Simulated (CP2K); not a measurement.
# NEXAFS of 2-hydroxypyridine from linear-response TDDFT, part 2 of 2

Aim: the absorption lines of gas-phase 2-hydroxypyridine (N K edge), atom by atom, and how they depend on functional, basis and the core-level correction.

CP2K 2026.2; core excitations of 2-hydroxypyridine by linear-response TDDFT with core-valence separation.

So far. Step 4 (GW2X correction, N K edge): Against PBEh(45%) in aug-cc-pVDZ, the leading line moves by +4.69 eV, to 399.92 eV. Step 5 (Another functional, N K edge): Against PBEh(45%) in aug-cc-pVDZ, the leading line moves by +2.24 eV, to 397.47 eV; the strength of N7's goes from 0.0458 to 0.0491. The next line of N7 over the strength cut lies 3.84 eV higher, against 3.79.

## Step 6: Another basis, N K edge

Level of this step: core excitations by linear-response TDDFT with core-valence separation, all-electron GAPW, PBEh(45%) (CP2K).

Changed: basis from aug-cc-pVDZ to pc-2.

Input file run.inp:

```
&GLOBAL
  PROJECT mol
  RUN_TYPE ENERGY
  PRINT_LEVEL LOW
  PREFERRED_DIAG_LIBRARY SCALAPACK
&END GLOBAL
&FORCE_EVAL
  &DFT
    BASIS_SET_FILE_NAME EMSL_BASIS_SETS
    POTENTIAL_FILE_NAME POTENTIAL
    AUTO_BASIS RI_XAS MEDIUM
    CHARGE 0
    &MGRID
      CUTOFF 300
      REL_CUTOFF 50
      NGRIDS 5
    &END MGRID
    &QS
      METHOD GAPW
    &END QS
    &POISSON
      PERIODIC NONE
      PSOLVER WAVELET
    &END POISSON
    &SCF
      SCF_GUESS ATOMIC
      EPS_SCF 1.0E-07
      MAX_SCF 60
    &END SCF
    &XC
      &XC_FUNCTIONAL
        &HYB_GGA_XC_PBEH
          _BETA 0.45
        &END HYB_GGA_XC_PBEH
      &END XC_FUNCTIONAL
      &HF
        FRACTION 0.45
        &MEMORY
          MAX_MEMORY 4800
        &END MEMORY
      &END HF
    &END XC
    &XAS_TDP
      &DONOR_STATES
        DEFINE_EXCITED BY_INDEX
        ATOM_LIST 7
        STATE_TYPES 1s
        N_SEARCH 7
        LOCALIZE
      &END DONOR_STATES
      TAMM_DANCOFF T
      N_EXCITED 30
      GRID N 150 200
      &KERNEL
        RI_REGION 3
        &XC_FUNCTIONAL
          &HYB_GGA_XC_PBEH
            _BETA 0.45
          &END HYB_GGA_XC_PBEH
        &END XC_FUNCTIONAL
        &EXACT_EXCHANGE
          FRACTION 0.45
        &END EXACT_EXCHANGE
      &END KERNEL
    &END XAS_TDP
    &LOCALIZE
    &END LOCALIZE
  &END DFT
  &SUBSYS
    &CELL
      ABC 14 14 14
      PERIODIC NONE
    &END CELL
    &TOPOLOGY
      &CENTER_COORDINATES
      &END CENTER_COORDINATES
    &END TOPOLOGY
    &COORD
      O     2.522094    0.175098   -0.233748
      C     1.169427    0.039584   -0.089261
      C     0.336659    1.106109   -0.462558
      C    -1.034295    0.930197   -0.308024
      C    -1.526046   -0.277669    0.206525
      C    -0.605132   -1.265962    0.547894
      N     0.726510   -1.118971    0.404081
      H     2.893212   -0.673365    0.083803
      H     0.766212    2.025281   -0.855320
      H    -1.719746    1.730832   -0.586563
      H    -2.593387   -0.446725    0.338205
      H    -0.935508   -2.224409    0.954967
    &END COORD
    &KIND O
      BASIS_SET pc-2
      POTENTIAL ALL
    &END KIND
    &KIND C
      BASIS_SET pc-2
      POTENTIAL ALL
    &END KIND
    &KIND N
      BASIS_SET pc-2
      POTENTIAL ALL
    &END KIND
    &KIND H
      BASIS_SET pc-2
      POTENTIAL ALL
    &END KIND
  &END SUBSYS
&END FORCE_EVAL
```

Started as:

```bash
$ OMP_NUM_THREADS=2 cp2k.psmp -i run.inp -o run.out
```

Numbers of over 12 decimals in the logs are rounded to 6 here.

Log:

```text
 [... SCF ...]
 Total energy:                                              -323.290077
 [...]
  # Start of calculations for donor state of type 1s for atom   7 of kind N
    The following localized MO(s) have been associated with the donor state(s)
    based on the overlap with the components of a minimal STO basis:
                                             Spin   MO index     overlap(sum)
                                                1          2          0.99880
    The next best overlap for spin 1 is 0.00000 for MO with index    1
    Mulliken population analysis retricted to the associated MO(s) yields:
                                                  Spin  MO index     charge
                                                     1         2      0.999
    Calculations done:
    First singlet XAS excitation energy (eV):                394.786902
  !===========================================================================!
  !     End of TDDFPT driven X-rays absorption spectroscopy calculations      !
  !===========================================================================!
 ENERGY| Total FORCE_EVAL ( QS ) energy [hartree]           -323.290077
```

It took 2.4 min on 2 threads of Arm Neoverse V1, shared host; peak memory 4 GiB; 4.3 min of CPU time.

Against PBEh(45%) in aug-cc-pVDZ, the leading line moves by -0.44 eV, to 394.79 eV; the strength of N7's goes from 0.0458 to 0.0483. The next line of N7 over the strength cut lies 4.43 eV higher, against 3.79.

| atom | energy (eV) | states | strength, one atom |
| --- | --- | --- | --- |
| N7 (bonded to 2 C) | 394.79 | 1 | 0.0483 |
|  | 399.22 | 1 | 0.0033 |
|  | 399.76 | 1 | 0.0022 |
|  | 400.32 | 1 | 0.0016 |

## Step 7: Full TDDFT, N K edge

Changed: the Tamm–Dancoff approximation dropped. The orbitals of the earlier run with this functional and basis are copied in, so most of the SCF is skipped.

Input file run.inp:

```
&GLOBAL
  PROJECT mol
  RUN_TYPE ENERGY
  PRINT_LEVEL LOW
  PREFERRED_DIAG_LIBRARY SCALAPACK
&END GLOBAL
&FORCE_EVAL
  &DFT
    BASIS_SET_FILE_NAME EMSL_BASIS_SETS
    POTENTIAL_FILE_NAME POTENTIAL
    AUTO_BASIS RI_XAS MEDIUM
    CHARGE 0
    &MGRID
      CUTOFF 300
      REL_CUTOFF 50
      NGRIDS 5
    &END MGRID
    &QS
      METHOD GAPW
    &END QS
    &POISSON
      PERIODIC NONE
      PSOLVER WAVELET
    &END POISSON
    &SCF
      SCF_GUESS RESTART
      EPS_SCF 1.0E-07
      MAX_SCF 60
    &END SCF
    &XC
      &XC_FUNCTIONAL
        &HYB_GGA_XC_PBEH
          _BETA 0.45
        &END HYB_GGA_XC_PBEH
      &END XC_FUNCTIONAL
      &HF
        FRACTION 0.45
        &MEMORY
          MAX_MEMORY 4800
        &END MEMORY
      &END HF
    &END XC
    &XAS_TDP
      &DONOR_STATES
        DEFINE_EXCITED BY_INDEX
        ATOM_LIST 7
        STATE_TYPES 1s
        N_SEARCH 7
        LOCALIZE
      &END DONOR_STATES
      TAMM_DANCOFF F
      N_EXCITED 30
      GRID N 150 200
      &KERNEL
        RI_REGION 3
        &XC_FUNCTIONAL
          &HYB_GGA_XC_PBEH
            _BETA 0.45
          &END HYB_GGA_XC_PBEH
        &END XC_FUNCTIONAL
        &EXACT_EXCHANGE
          FRACTION 0.45
        &END EXACT_EXCHANGE
      &END KERNEL
    &END XAS_TDP
    &LOCALIZE
    &END LOCALIZE
  &END DFT
  &SUBSYS
    &CELL
      ABC 14 14 14
      PERIODIC NONE
    &END CELL
    &TOPOLOGY
      &CENTER_COORDINATES
      &END CENTER_COORDINATES
    &END TOPOLOGY
    &COORD
      O     2.522094    0.175098   -0.233748
      C     1.169427    0.039584   -0.089261
      C     0.336659    1.106109   -0.462558
      C    -1.034295    0.930197   -0.308024
      C    -1.526046   -0.277669    0.206525
      C    -0.605132   -1.265962    0.547894
      N     0.726510   -1.118971    0.404081
      H     2.893212   -0.673365    0.083803
      H     0.766212    2.025281   -0.855320
      H    -1.719746    1.730832   -0.586563
      H    -2.593387   -0.446725    0.338205
      H    -0.935508   -2.224409    0.954967
    &END COORD
    &KIND O
      BASIS_SET aug-cc-pVDZ
      POTENTIAL ALL
    &END KIND
    &KIND C
      BASIS_SET aug-cc-pVDZ
      POTENTIAL ALL
    &END KIND
    &KIND N
      BASIS_SET aug-cc-pVDZ
      POTENTIAL ALL
    &END KIND
    &KIND H
      BASIS_SET aug-cc-pVDZ
      POTENTIAL ALL
    &END KIND
  &END SUBSYS
&END FORCE_EVAL
```

Log:

```text
 [... SCF ...]
 Total energy:                                              -323.214993
 [...]
  # Start of calculations for donor state of type 1s for atom   7 of kind N
    The following localized MO(s) have been associated with the donor state(s)
    based on the overlap with the components of a minimal STO basis:
                                             Spin   MO index     overlap(sum)
                                                1          2          0.99262
    The next best overlap for spin 1 is 0.00000 for MO with index    1
    Mulliken population analysis retricted to the associated MO(s) yields:
                                                  Spin  MO index     charge
                                                     1         2      0.992
    Calculations done:
    First singlet XAS excitation energy (eV):                395.233467
  !===========================================================================!
  !     End of TDDFPT driven X-rays absorption spectroscopy calculations      !
  !===========================================================================!
 ENERGY| Total FORCE_EVAL ( QS ) energy [hartree]           -323.214993
```

It took 30 s on 2 threads; peak memory 2.5 GiB.

Against PBEh(45%) in aug-cc-pVDZ, the leading lines stay where they were.

## Step 8: The N K edge level by level

| level | exact exchange (%) | N7 (eV) |
| --- | --- | --- |
| PBEh(45%) | 45 | 395.23 |
| BHandHLYP | 50 | 397.47 |
| PBEh(45%) + GW2X | 45 | 399.92 |

Leading lines.

## Step 9: What came out

| Item | Value |
| --- | --- |
| N 1s ionisation energy, PBEh(45%) + GW2X | N7 405.34 eV |
| N K edge, leading lines, PBEh(45%) + GW2X | N7 399.92 eV |

**Reading.** At the N K edge the leading line of N7 moves from 395.2 eV (PBEh(45%)) to 397.5 eV (BHandHLYP); with GW2X it lies at 399.9 eV (PBEh(45%)). Lines are vertical, at one geometry, with no vibrational structure. GW2X ionisation energies and lines can be off by 1 to 2 eV either way, and a good line position may hide errors that cancel. These values hold no scalar relativity, about 0.2 eV for N 1s. Rydberg lines, and the discretised continuum above threshold, depend on the basis and the box.

[Banner, clock and machine lines of the logs are left out without a mark of their own.]

[Logs are printed without paths, hosts, clocks, repeated set-up lines and the standing remarks that a program may print on its own settings, such as how far it seeks lower states.]

[Hosts, paths, dates, database ids (printed as entryN), source tags and the programs' standing remarks are cut or masked in the printed files.]
